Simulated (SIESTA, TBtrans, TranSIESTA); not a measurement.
# Transport through 5 layers of Pt in Cu(100), on the host's in-plane sites (relaxed at zero bias, lead layers held), part 2 of 3

Which level of theory is enough for the transmission of 5 layers of Pt in Cu(100), on the host's in-plane sites (relaxed at zero bias, lead layers held)? The current runs along the third cell vector; the first and last atoms are layers of the leads.

SIESTA 5.4.2, TranSIESTA 5.4.2 and TBtrans 5.4.2; PBE, numerical atomic orbitals (DZP), PseudoDojo norm-conserving files converted to PSML; other levels are named step by step (the session's first sound run).

So far. Step 2 (Relaxing the channel): The path lists 14 of the run's 15 geometries; the energy of the last one is missing from the table. From the first geometry to the last the energy changes by -0.341 eV. Step 3 (One principal layer of the lead): SIESTA lists orbital radii in bohr. The longest on the lead's atoms, 6.29 bohr, is 3.33 Å, so two such orbitals overlap up to 6.66 Å; the nearest atoms of layers two apart are 9.28 Å apart.

In doubt: a PseudoDojo file used here is known to give poor structures and forces, which bears on pressures, cells, forces and phonons.

## 4. Self-consistent junction, 0 V

This step: PBE, numerical atomic orbitals (DZP), PseudoDojo norm-conserving files converted to PSML; open system by non-equilibrium Green functions (TranSIESTA 5.4.2).

System of this step: 5 layers of Pt in Cu(100), on the host's in-plane sites as built, then relaxed. The cell holds 18 atoms: 13 Cu and 5 Pt. Its edges and angles: a = 2.574 Å, b = 2.574 Å, c = 35.466 Å, α = 90.0°, β = 90.0°, γ = 90.0°. Regions: left electrode layer, 4 atoms (4 Cu); scattering region, 10 atoms (5 Cu and 5 Pt); right electrode layer, 4 atoms (4 Cu). The structure's axis is c.

Now the junction itself. A periodic cycle gives a start, then the density is found from Green functions with open boundaries, summed on a complex contour that starts below the deepest valence shell.

The input, DEV.fdf:

```
SystemLabel DEV
NumberOfAtoms 18
NumberOfSpecies 2
%block ChemicalSpeciesLabel
  1 29 Cu
  2 78 Pt
%endblock ChemicalSpeciesLabel
LatticeConstant 1.0 Ang
%block LatticeVectors
  2.573869 0.000000 0.000000
  0.000000 2.573869 0.000000
  0.000000 0.000000 35.466163
%endblock LatticeVectors
AtomicCoordinatesFormat Ang
%block AtomicCoordinatesAndAtomicSpecies
  0.000000 0.000000 0.910000 1
  1.286934 1.286934 2.730000 1
  0.000000 0.000000 4.550000 1
  1.286934 1.286934 6.370000 1
  -0.000001 -0.000000 8.373963 1
  1.286935 1.286934 10.335289 1
  0.000000 0.000000 12.368852 2
  1.286934 1.286934 14.602662 2
  -0.000000 -0.000000 16.825215 2
  1.286934 1.286934 19.045802 2
  -0.000001 -0.000001 21.276687 2
  1.286934 1.286934 23.299674 1
  0.000000 -0.000000 25.242263 1
  1.286935 1.286935 27.175530 1
  0.000000 0.000000 29.096163 1
  1.286934 1.286934 30.916163 1
  0.000000 0.000000 32.736163 1
  1.286934 1.286934 34.556163 1
%endblock AtomicCoordinatesAndAtomicSpecies
XC.Functional GGA
XC.Authors PBE
PAO.BasisSize DZP
PAO.EnergyShift 0.01 Ry
PAO.SplitNorm 0.15
Mesh.Cutoff 300 Ry
ElectronicTemperature 300 K
Spin non-polarized
MaxSCFIterations 200
SCF.MustConverge true
SCF.DM.Tolerance 0.002
SCF.H.Tolerance 0.03 eV
TS.SCF.DM.Tolerance 0.0001
TS.SCF.H.Tolerance 2.205e-04 Ry
SCF.Mixer.Method Pulay
SCF.Mixer.Weight 0.05
SCF.Mixer.History 10
WriteMullikenPop 1
%block kgrid.MonkhorstPack
  10 0 0 0.0
  0 10 0 0.0
  0 0 2 0.0
%endblock kgrid.MonkhorstPack
%block TS.Elecs
  Left
  Right
%endblock TS.Elecs
%block TS.Elec.Left
  HS ELEC.TSHS
  DM-init bulk
  chemical-potential Left
  semi-inf-direction -A3
  electrode-position 1
  bulk true
  Eta 0.0001 eV
  Out-of-core true
  tbt.Out-of-core false
%endblock TS.Elec.Left
%block TS.Elec.Right
  HS ELEC.TSHS
  DM-init bulk
  chemical-potential Right
  semi-inf-direction +A3
  electrode-position end -1
  bulk true
  Eta 0.0001 eV
  Out-of-core true
  tbt.Out-of-core false
%endblock TS.Elec.Right
%block TS.ChemPots
  Left
  Right
%endblock TS.ChemPots
%block TS.ChemPot.Left
  mu V/2
  contour.eq
    begin
      C-Left
      T-Left
    end
%endblock TS.ChemPot.Left
%block TS.Contour.C-Left
  part circle
  from -130.0 eV + V/2 to -10 kT + V/2
  points 40
  method g-legendre
%endblock TS.Contour.C-Left
%block TS.Contour.T-Left
  part tail
  from prev to inf
  points 10
  method g-fermi
%endblock TS.Contour.T-Left
%block TS.ChemPot.Right
  mu -V/2
  contour.eq
    begin
      C-Right
      T-Right
    end
%endblock TS.ChemPot.Right
%block TS.Contour.C-Right
  part circle
  from -130.0 eV - V/2 to -10 kT - V/2
  points 40
  method g-legendre
%endblock TS.Contour.C-Right
%block TS.Contour.T-Right
  part tail
  from prev to inf
  points 10
  method g-fermi
%endblock TS.Contour.T-Right
TS.Elecs.Neglect.Principal true
TS.Contours.Eq.Pole 2.5 eV
%block TS.Contours.nEq
  neq
%endblock TS.Contours.nEq
%block TS.Contour.nEq.neq
  part line
  from -|V|/2 - 5 kT to |V|/2 + 5 kT
  delta 0.02 eV
  method mid-rule
%endblock TS.Contour.nEq.neq
Diag.ParallelOverK true
SaveElectrostaticPotential true
DM.UseSaveDM true
SolutionMethod transiesta
TS.Voltage 0 eV
TS.SCF.dQ.Converge false
TS.Contours.nEq.Eta 0.005 eV
```

Command:

```console
> OMP_NUM_THREADS=1 mpirun -n 4 siesta DEV.fdf > dzp.scf0.out
```

Output:

```text
[set-up: chosen lines alone; mixer, timer, moment and ruler lines and repeats of a warning are left out throughout]
                           *  WELCOME TO SIESTA  *
reinit: Reading from file DEV.fdf
reinit: System Label: DEV
Semicore shell(s) with  8 electrons included in the valence for Cu
Semicore shell(s) with  8 electrons included in the valence for Pt
# WARNING: This information might be incomplete!
siesta: System type = bulk
initatomlists: Number of atoms, orbitals, and projectors:     18   342   394
redata: Spin configuration                          = none
redata: Mesh Cutoff                                 =   300.0000 Ry
redata: Max. number of SCF Iter                     =      200
Total number of electrons:   337.000000
siesta: k-grid: Number of k-points = 116
Electrode: Left has very few k-points in the semi-infinite direction, at least 20 is recommended.
ts: Voltage                                         =    0.0000 Volts
ts: Electronic temperature                          =  300.000000 K
ts: Solution method                                 =    BTD
ts:           >> Electrodes <<
ts: >> Left
ts:   Semi-infinite direction for electrode         = negative wrt. E3
ts:   Chemical shift                                =    0.000000 eV
ts:   Electronic temperature                        =  300.000000 K
ts:   Bulk H, S in electrode region                 =    T
ts: >> Right
ts:   Semi-infinite direction for electrode         = positive wrt. E3
ts:   Chemical shift                                =    0.000000 eV
ts:   Electronic temperature                        =  300.000000 K
ts:   Bulk H, S in electrode region                 =    T
ts:            >> Residual contour <<
ts:    Number of poles                              =   16
ts:          >> Equilibrium contour <<
 Left principal cell is perfect!
 Right principal cell is perfect!
Attempting to read DM, EDM from TSDE file... Failed...
Attempting to read DM from file... Failed...
transiesta: Initialization run using siesta
InitMesh: MESH = 30 x 30 x 384 = 345600
InitMesh: Mesh cutoff (required, used) =   300.000   323.993 Ry
[...]
iscf     Eharris(eV)        E_KS(eV)     FreeEng(eV)     dDmax    Ef(eV) dHmax(eV)
   scf:    1   -77693.126453   -82458.132543   -82458.213133  3.267507  3.255196875.053065
   scf:    2   461162.723765    85162.559149    85162.537561 37.836413 28.269128**********
   scf:    3  -122713.736496   -81017.712350   -81017.739249 38.196665  4.206785**********
   scf:    4   -82711.668452   -83658.914275   -83658.954356  1.315528  3.276182625.505317
   scf:    5   -84581.600200   -84452.688165   -84452.736394  0.450186  2.973082269.586170
[... further lines left out ...]
ts-scf:  198   -90689.325732   -88201.935600   -88201.935600387.125116 -2.012441546.349890
ts-q:   192.580    75.651     0.918    75.651    -9.114 -0.965E+00
ts-scf:  199   -88947.385770   -88605.026410   -88605.026410 39.193286 -2.012441497.183985
ts-q:   194.922    75.651     0.976    75.651   -16.255 -0.571E+01
ts-scf:  200   -84173.071132   -86451.297782   -86451.297782294.901770 -2.012441717.921642
SCF_NOT_CONV: SCF did not converge in maximum number of steps (required).
[...]
Stopping Program from Node:    2
```

The job ended after 27 min (4 MPI ranks of Arm Neoverse V1, shared host; peak memory 0.95 GiB).

The run stopped without converging, so none of its numbers is a property of the system.

The cycle did not converge within its cap.

## 5. Self-consistent junction, 0 V, case periodic cell

This step: PBE, numerical atomic orbitals (DZP), PseudoDojo norm-conserving files converted to PSML; periodic run of the junction (SIESTA 5.4.2).

Changed here: periodic cell. A periodic run needs no contour and no self-energies in its cycle; at zero bias it agrees with the open one where the leads screen well.

DEV.fdf, as its differences from that of step 4:

```diff
@@ -44,6 +44,4 @@
 SCF.MustConverge true
-SCF.DM.Tolerance 0.002
-SCF.H.Tolerance 0.03 eV
-TS.SCF.DM.Tolerance 0.0001
-TS.SCF.H.Tolerance 2.205e-04 Ry
+SCF.DM.Tolerance 0.0001
+SCF.H.Tolerance 0.001 eV
 SCF.Mixer.Method Pulay
@@ -141,5 +139,3 @@
 DM.UseSaveDM true
-SolutionMethod transiesta
-TS.Voltage 0 eV
-TS.SCF.dQ.Converge false
-TS.Contours.nEq.Eta 0.005 eV
+SolutionMethod diagon
+TS.HS.Save true
```

Command:

```console
> OMP_NUM_THREADS=1 mpirun -n 4 siesta DEV.fdf > periodic.scf0.out
```

Output:

```text
[...]
initatomlists: Number of atoms, orbitals, and projectors:     18   342   394
siesta: k-grid: Number of k-points = 116
Attempting to read DM from file... Failed...
InitMesh: MESH = 30 x 30 x 384 = 345600
[...]
iscf     Eharris(eV)        E_KS(eV)     FreeEng(eV)     dDmax    Ef(eV) dHmax(eV)
[...]
scf:   36   -84819.913623   -84819.913621   -84819.941825  0.000139 -1.361914  0.003002
   scf:   37   -84819.913627   -84819.913624   -84819.941826  0.000156 -1.361600  0.003508
   scf:   38   -84819.913628   -84819.913626   -84819.941827  0.000078 -1.361618  0.001076
   scf:   39   -84819.913627   -84819.913627   -84819.941827  0.000028 -1.361593  0.000844
[...]
SCF Convergence by DM+H criterion
max |DM_out - DM_in|         :     0.0000283820
max |H_out - H_in|      (eV) :     0.0008436251
SCF cycle converged after 39 iterations
siesta:         Total =  -84819.913627
siesta:         Fermi =      -1.361593
Job completed
```

Wall time 3.5 min (4 MPI ranks); peak memory 0.95 GiB.

Counted from each run's Fermi level, the end layer's on-site energies lie 0.066 eV from those of the bulk electrode, a step that scatters a little.

## 6. Transmission at zero bias

This step: PBE, numerical atomic orbitals (DZP), PseudoDojo norm-conserving files converted to PSML; Hamiltonian of the periodic cell between leads' self-energies (TBtrans 5.4.2).

T(E) comes from the Green function of the saved Hamiltonian with both leads attached, energy by energy.

The input, TBT.fdf:

```
TS.Voltage 0 eV
TBT.HS DEV.TSHS
%block TBT.k
  20 0 0 0.0
  0 20 0 0.0
  0 0 1 0.0
%endblock TBT.k
%block TBT.Contour.line
  from -0.62 eV to 0.62 eV
  delta 0.04 eV
  method mid-rule
%endblock TBT.Contour.line
TBT.T.Bulk true
TBT.DOS.Gf true
TBT.T.Eig 0
TBT.Elecs.Eta 0.0001 eV
%include DEV.fdf
```

Command:

```console
> OMP_NUM_THREADS=1 mpirun -n 4 tbtrans TBT.fdf > periodic.tbt0.out
```

Output:

```text
[set-up: chosen lines alone; mixer, timer, moment and ruler lines and repeats of a warning are left out throughout]
                           *  WELCOME TO TBtrans  *
reinit: Reading from file TBT.fdf
reinit: System Label: DEV
tbt: Number of transport k-points = 202
tbt: Electronic temperature (reference)             =  300.0000 K
tbt: No applied bias
tbt:           >> Electrodes <<
tbt: >> Left
tbt:   Chemical shift                               =    0.000000 eV
tbt:   Electronic temperature                       =  300.000000 K
tbt:   Electrode self-energy imaginary Eta          =  0.1000E-03 eV
tbt: >> Right
tbt:   Chemical shift                               =    0.000000 eV
tbt:   Electronic temperature                       =  300.000000 K
tbt:   Electrode self-energy imaginary Eta          =  0.1000E-03 eV
ts:              >> TBtrans contour <<
 Left principal cell is perfect!
 Right principal cell is perfect!
Region (10): [A]-device
  [ 5 -- 14 ]
  [ 1 -- 4 ]
  [ 5 -- 8 ]
  [ 15 -- 18 ]
  [ 11 -- 14 ]
Region (4): [TRI] device region
tbt: [memory] sum of electrode and sparse: 6.313 MB
tbt: Estimated file size of DEV.TBT.nc: 8.252 MB
[...]
Currents (ensure entire Fermi function window):
Left -> Right, V [V] / I [A]:  0.00000     V /  0.00000     A
Left -> Right, V [V] / P [W]:  0.00000     V /  0.00000     W
```

It took 85 s on 4 MPI ranks; peak memory 0.18 GiB.

Numbers from this step:

```
transmission at the Fermi level : 0.5718
open channels of the lead       : 0.8922
conductance                     : 0.5737 G₀
conductance per area            : 6.71e14 S/m²
```

One spin. Table of transmission by energy, zero at the Fermi level:

```
energy (eV)  transmission
     -0.600         0.497
     -0.560         0.509
     -0.520         0.556
     -0.480         0.507
     -0.440         0.487
     -0.400         0.528
     -0.360         0.553
     -0.320         0.537
     -0.280         0.519
     -0.240         0.538
     -0.200         0.498
     -0.160         0.529
     -0.120         0.571
     -0.080         0.588
     -0.040         0.602
      0.000         0.572
      0.040         0.560
      0.080         0.549
      0.120         0.509
      0.160         0.508
      0.200         0.527
      0.240         0.560
      0.280         0.571
      0.320         0.553
      0.360         0.554
      0.400         0.555
      0.440         0.558
      0.480         0.564
      0.520         0.571
      0.560         0.562
      0.600         0.553
```

At the mean Fermi level; k in fractions of b1, b2. Transmission by k, the first 40 of 202 rows:

| k1 | k2 | weight | t |
| --- | --- | --- | --- |
| -0.45 | 0 | 0.005 | 0.4787 |
| -0.4 | 0 | 0.005 | 0.1059 |
| -0.35 | 0 | 0.005 | 0.943 |
| -0.3 | 0 | 0.005 | 0.976 |
| -0.25 | 0 | 0.005 | 0.9866 |
| -0.2 | 0 | 0.005 | 0.9996 |
| -0.15 | 0 | 0.005 | 0.9077 |
| -0.1 | 0 | 0.005 | 0.5933 |
| -0.05 | 0 | 0.005 | 0.9866 |
| 0 | 0 | 0.0025 | 0.3706 |
| 0.5 | 0 | 0.0025 | 1.58e-9 |
| -0.45 | 0.05 | 0.005 | 0.4332 |
| -0.4 | 0.05 | 0.005 | 0.9973 |
| -0.35 | 0.05 | 0.005 | 0.8829 |
| -0.3 | 0.05 | 0.005 | 0.9388 |
| -0.25 | 0.05 | 0.005 | 0.987 |
| -0.2 | 0.05 | 0.005 | 0.9985 |
| -0.15 | 0.05 | 0.005 | 0.9366 |
| -0.1 | 0.05 | 0.005 | 0.5446 |
| -0.05 | 0.05 | 0.005 | 0.9047 |
| 0 | 0.05 | 0.005 | 0.9866 |
| 0.05 | 0.05 | 0.005 | 0.9047 |
| 0.1 | 0.05 | 0.005 | 0.5446 |
| 0.15 | 0.05 | 0.005 | 0.9366 |
| 0.2 | 0.05 | 0.005 | 0.9985 |
| 0.25 | 0.05 | 0.005 | 0.987 |
| 0.3 | 0.05 | 0.005 | 0.9388 |
| 0.35 | 0.05 | 0.005 | 0.8829 |
| 0.4 | 0.05 | 0.005 | 0.9973 |
| 0.45 | 0.05 | 0.005 | 0.4332 |
| 0.5 | 0.05 | 0.005 | 1.39e-11 |
| -0.45 | 0.1 | 0.005 | 0.08724 |
| -0.4 | 0.1 | 0.005 | 0.5455 |
| -0.35 | 0.1 | 0.005 | 0.9725 |
| -0.3 | 0.1 | 0.005 | 0.9418 |
| -0.25 | 0.1 | 0.005 | 0.9106 |
| -0.2 | 0.1 | 0.005 | 0.892 |
| -0.15 | 0.1 | 0.005 | 0.8508 |
| -0.1 | 0.1 | 0.005 | 0.7564 |
| -0.05 | 0.1 | 0.005 | 0.5446 |

Mulliken DOS an atom, one spin over height of the atomic layer and energy from the Fermi level.

Values in states/eV, 22 rows by 10 columns, each cell a mean:
```
0.53 0.07 0.14 0.14 0.13 0.14 0.15 0.12 0.11 0.40
0.39 0.07 0.14 0.13 0.11 0.14 0.15 0.12 0.13 0.41
0.32 0.07 0.15 0.13 0.11 0.14 0.15 0.12 0.12 0.31
0.30 0.07 0.14 0.13 0.12 0.14 0.15 0.11 0.12 0.26
0.31 0.07 0.14 0.14 0.12 0.14 0.15 0.11 0.12 0.24
0.32 0.08 0.48 0.29 1.22 0.29 0.47 0.14 0.14 0.25
0.34 0.08 0.59 0.42 1.51 0.41 0.58 0.15 0.15 0.32
0.37 0.08 0.26 0.32 0.27 0.33 0.27 0.12 0.12 0.26
0.40 0.07 0.24 0.27 0.27 0.27 0.24 0.13 0.12 0.28
0.37 0.08 0.32 0.28 0.27 0.28 0.31 0.13 0.11 0.18
0.35 0.08 0.39 0.40 0.53 0.41 0.39 0.13 0.11 0.19
0.73 0.03 0.41 0.36 0.54 0.36 0.41 0.14 0.11 0.19
0.74 0.00 0.31 0.42 0.36 0.41 0.31 0.23 0.16 0.89
0.63 0.04 0.44 0.67 0.59 0.66 0.43 0.35 0.21 1.68
0.56 0.07 0.59 0.60 0.56 0.59 0.58 0.16 0.12 0.26
0.40 0.13 0.94 0.62 0.55 0.61 0.94 0.17 0.12 0.43
0.26 0.23 1.04 1.15 0.74 1.15 1.03 0.25 0.12 0.28
0.33 0.33 1.68 1.01 0.92 1.01 1.62 0.34 0.19 0.37
0.27 0.21 0.86 0.93 1.09 0.94 0.87 0.23 0.12 0.29
0.27 0.24 0.84 0.81 0.73 0.81 0.84 0.25 0.13 0.37
0.28 0.19 0.55 0.44 0.53 0.44 0.54 0.21 0.14 0.30
0.25 0.18 0.52 0.47 0.49 0.46 0.51 0.19 0.12 0.23
```
Columns: height of the atomic layer (Å) from 8.37 to 27.2 (not evenly spaced); rows upwards: energy from the Fermi level (eV) from -0.6 to 0.6.

One spin. The open channels of the lead by energy, zero at the Fermi level:

| energy (eV) | open channels of the lead |
| --- | --- |
| -0.600 | 0.832 |
| -0.560 | 0.852 |
| -0.520 | 0.852 |
| -0.480 | 0.862 |
| -0.440 | 0.862 |
| -0.400 | 0.882 |
| -0.360 | 0.882 |
| -0.320 | 0.882 |
| -0.280 | 0.882 |
| -0.240 | 0.882 |
| -0.200 | 0.852 |
| -0.160 | 0.852 |
| -0.120 | 0.892 |
| -0.080 | 0.892 |
| -0.040 | 0.912 |
| 0.000 | 0.892 |
| 0.040 | 0.892 |
| 0.080 | 0.892 |
| 0.120 | 0.912 |
| 0.160 | 0.912 |
| 0.200 | 0.912 |
| 0.240 | 0.912 |
| 0.280 | 0.932 |
| 0.320 | 0.952 |
| 0.360 | 0.952 |
| 0.400 | 0.952 |
| 0.440 | 0.952 |
| 0.480 | 0.952 |
| 0.520 | 0.952 |
| 0.560 | 0.972 |
| 0.600 | 0.972 |

One spin; device region. The density of states, device by energy, zero at the Fermi level; read off at these points:

| energy (eV) | density of states, device (states/eV) |
| --- | --- |
| -0.600 | 3.19 |
| -0.560 | 4.02 |
| -0.520 | 3.34 |
| -0.480 | 5.38 |
| -0.440 | 6.43 |
| -0.400 | 5.09 |
| -0.360 | 8.78 |
| -0.320 | 7.76 |
| -0.280 | 3.11 |
| -0.240 | 6.07 |
| -0.200 | 3.78 |
| -0.160 | 4.31 |
| -0.120 | 7.21 |
| -0.080 | 2.80 |
| -0.040 | 3.34 |
| 0.000 | 3.12 |
| 0.040 | 2.91 |
| 0.080 | 2.26 |
| 0.120 | 2.35 |
| 0.160 | 2.23 |
| 0.200 | 2.45 |
| 0.240 | 2.33 |
| 0.280 | 8.06 |
| 0.320 | 1.60 |
| 0.360 | 1.54 |
| 0.400 | 1.53 |
| 0.440 | 1.57 |
| 0.480 | 1.62 |
| 0.520 | 1.71 |
| 0.560 | 1.91 |
| 0.600 | 1.92 |

The conductance is 0.574 G0. The layers next to the electrodes carry up to 3.5 times the density of states of their neighbours, as a mean over the energy window, which a clean join to the bulk electrodes would not give, so these densities of states aren't the junction's own. In two junctions of this kind that were run again with their own Hamiltonian in the electrode layers, the excess vanished and the conductance moved by 4 and 5 % (one of them with a smaller broadening too); single k-points can move more. By hand: With G0 = 2e²/h = 77.48 µS, G = 0.574 × 77.48 µS = 44.4 µS, a resistance of 22.5 kΩ a cell. Per area that is a resistance of 0.00149 Ω µm², or 0.537 fΩ m² once the contact resistance of the lead's 0.8969 channels (thermal mean) is taken off.

## 7. Self-consistent junction, 0 V, case basis SZP, periodic cell

This step: PBE, numerical atomic orbitals (SZP), PseudoDojo norm-conserving files converted to PSML; periodic run of the junction (SIESTA 5.4.2).

Changed here: basis SZP, periodic cell. A smaller basis is cheaper as a rule and a larger one more complete; the conductance shows what that is worth. The electrode was run again at this level first.

DEV.fdf, as its differences from that of step 5:

```diff
@@ -36,3 +36,3 @@
 XC.Authors PBE
-PAO.BasisSize DZP
+PAO.BasisSize SZP
 PAO.EnergyShift 0.01 Ry
```

Command:

```console
> OMP_NUM_THREADS=1 mpirun -n 4 siesta DEV.fdf > szp.scf0.out
```

Output:

```text
[...]
initatomlists: Number of atoms, orbitals, and projectors:     18   234   394
siesta: k-grid: Number of k-points = 116
Attempting to read DM from file... Failed...
InitMesh: MESH = 30 x 30 x 384 = 345600
[...]
iscf     Eharris(eV)        E_KS(eV)     FreeEng(eV)     dDmax    Ef(eV) dHmax(eV)
[...]
scf:   37   -84814.653934   -84814.653932   -84814.680650  0.000062 -1.454247  0.002352
   scf:   38   -84814.653935   -84814.653934   -84814.680651  0.000019 -1.454166  0.002002
   scf:   39   -84814.653929   -84814.653931   -84814.680651  0.000029 -1.454376  0.002044
   scf:   40   -84814.653930   -84814.653931   -84814.680651  0.000016 -1.454404  0.000974
[...]
SCF Convergence by DM+H criterion
max |DM_out - DM_in|         :     0.0000159140
max |H_out - H_in|      (eV) :     0.0009741197
SCF cycle converged after 40 iterations
siesta:         Total =  -84814.653931
siesta:         Fermi =      -1.454404
Job completed
```

Run time: 95 s. Hardware: 4 MPI ranks; peak memory 0.85 GiB.

Counted from each run's Fermi level, the end layer's on-site energies lie 0.083 eV from those of the bulk electrode, a step that scatters a little. The largest force on an atom between the electrode layers is 0.30 eV/Å.

(Part 2 of 3 ends here.)

[Logs are printed without paths, hosts, clocks, repeated set-up lines and the standing remarks that a program may print on its own settings, such as how far it seeks lower states.]

[Hosts, paths, dates, database ids (printed as entryN), source tags and the programs' standing remarks are cut or masked in the printed files.]

[The hand estimate by Mott's formula is printed only where it lies within 25 % of the full integral.]
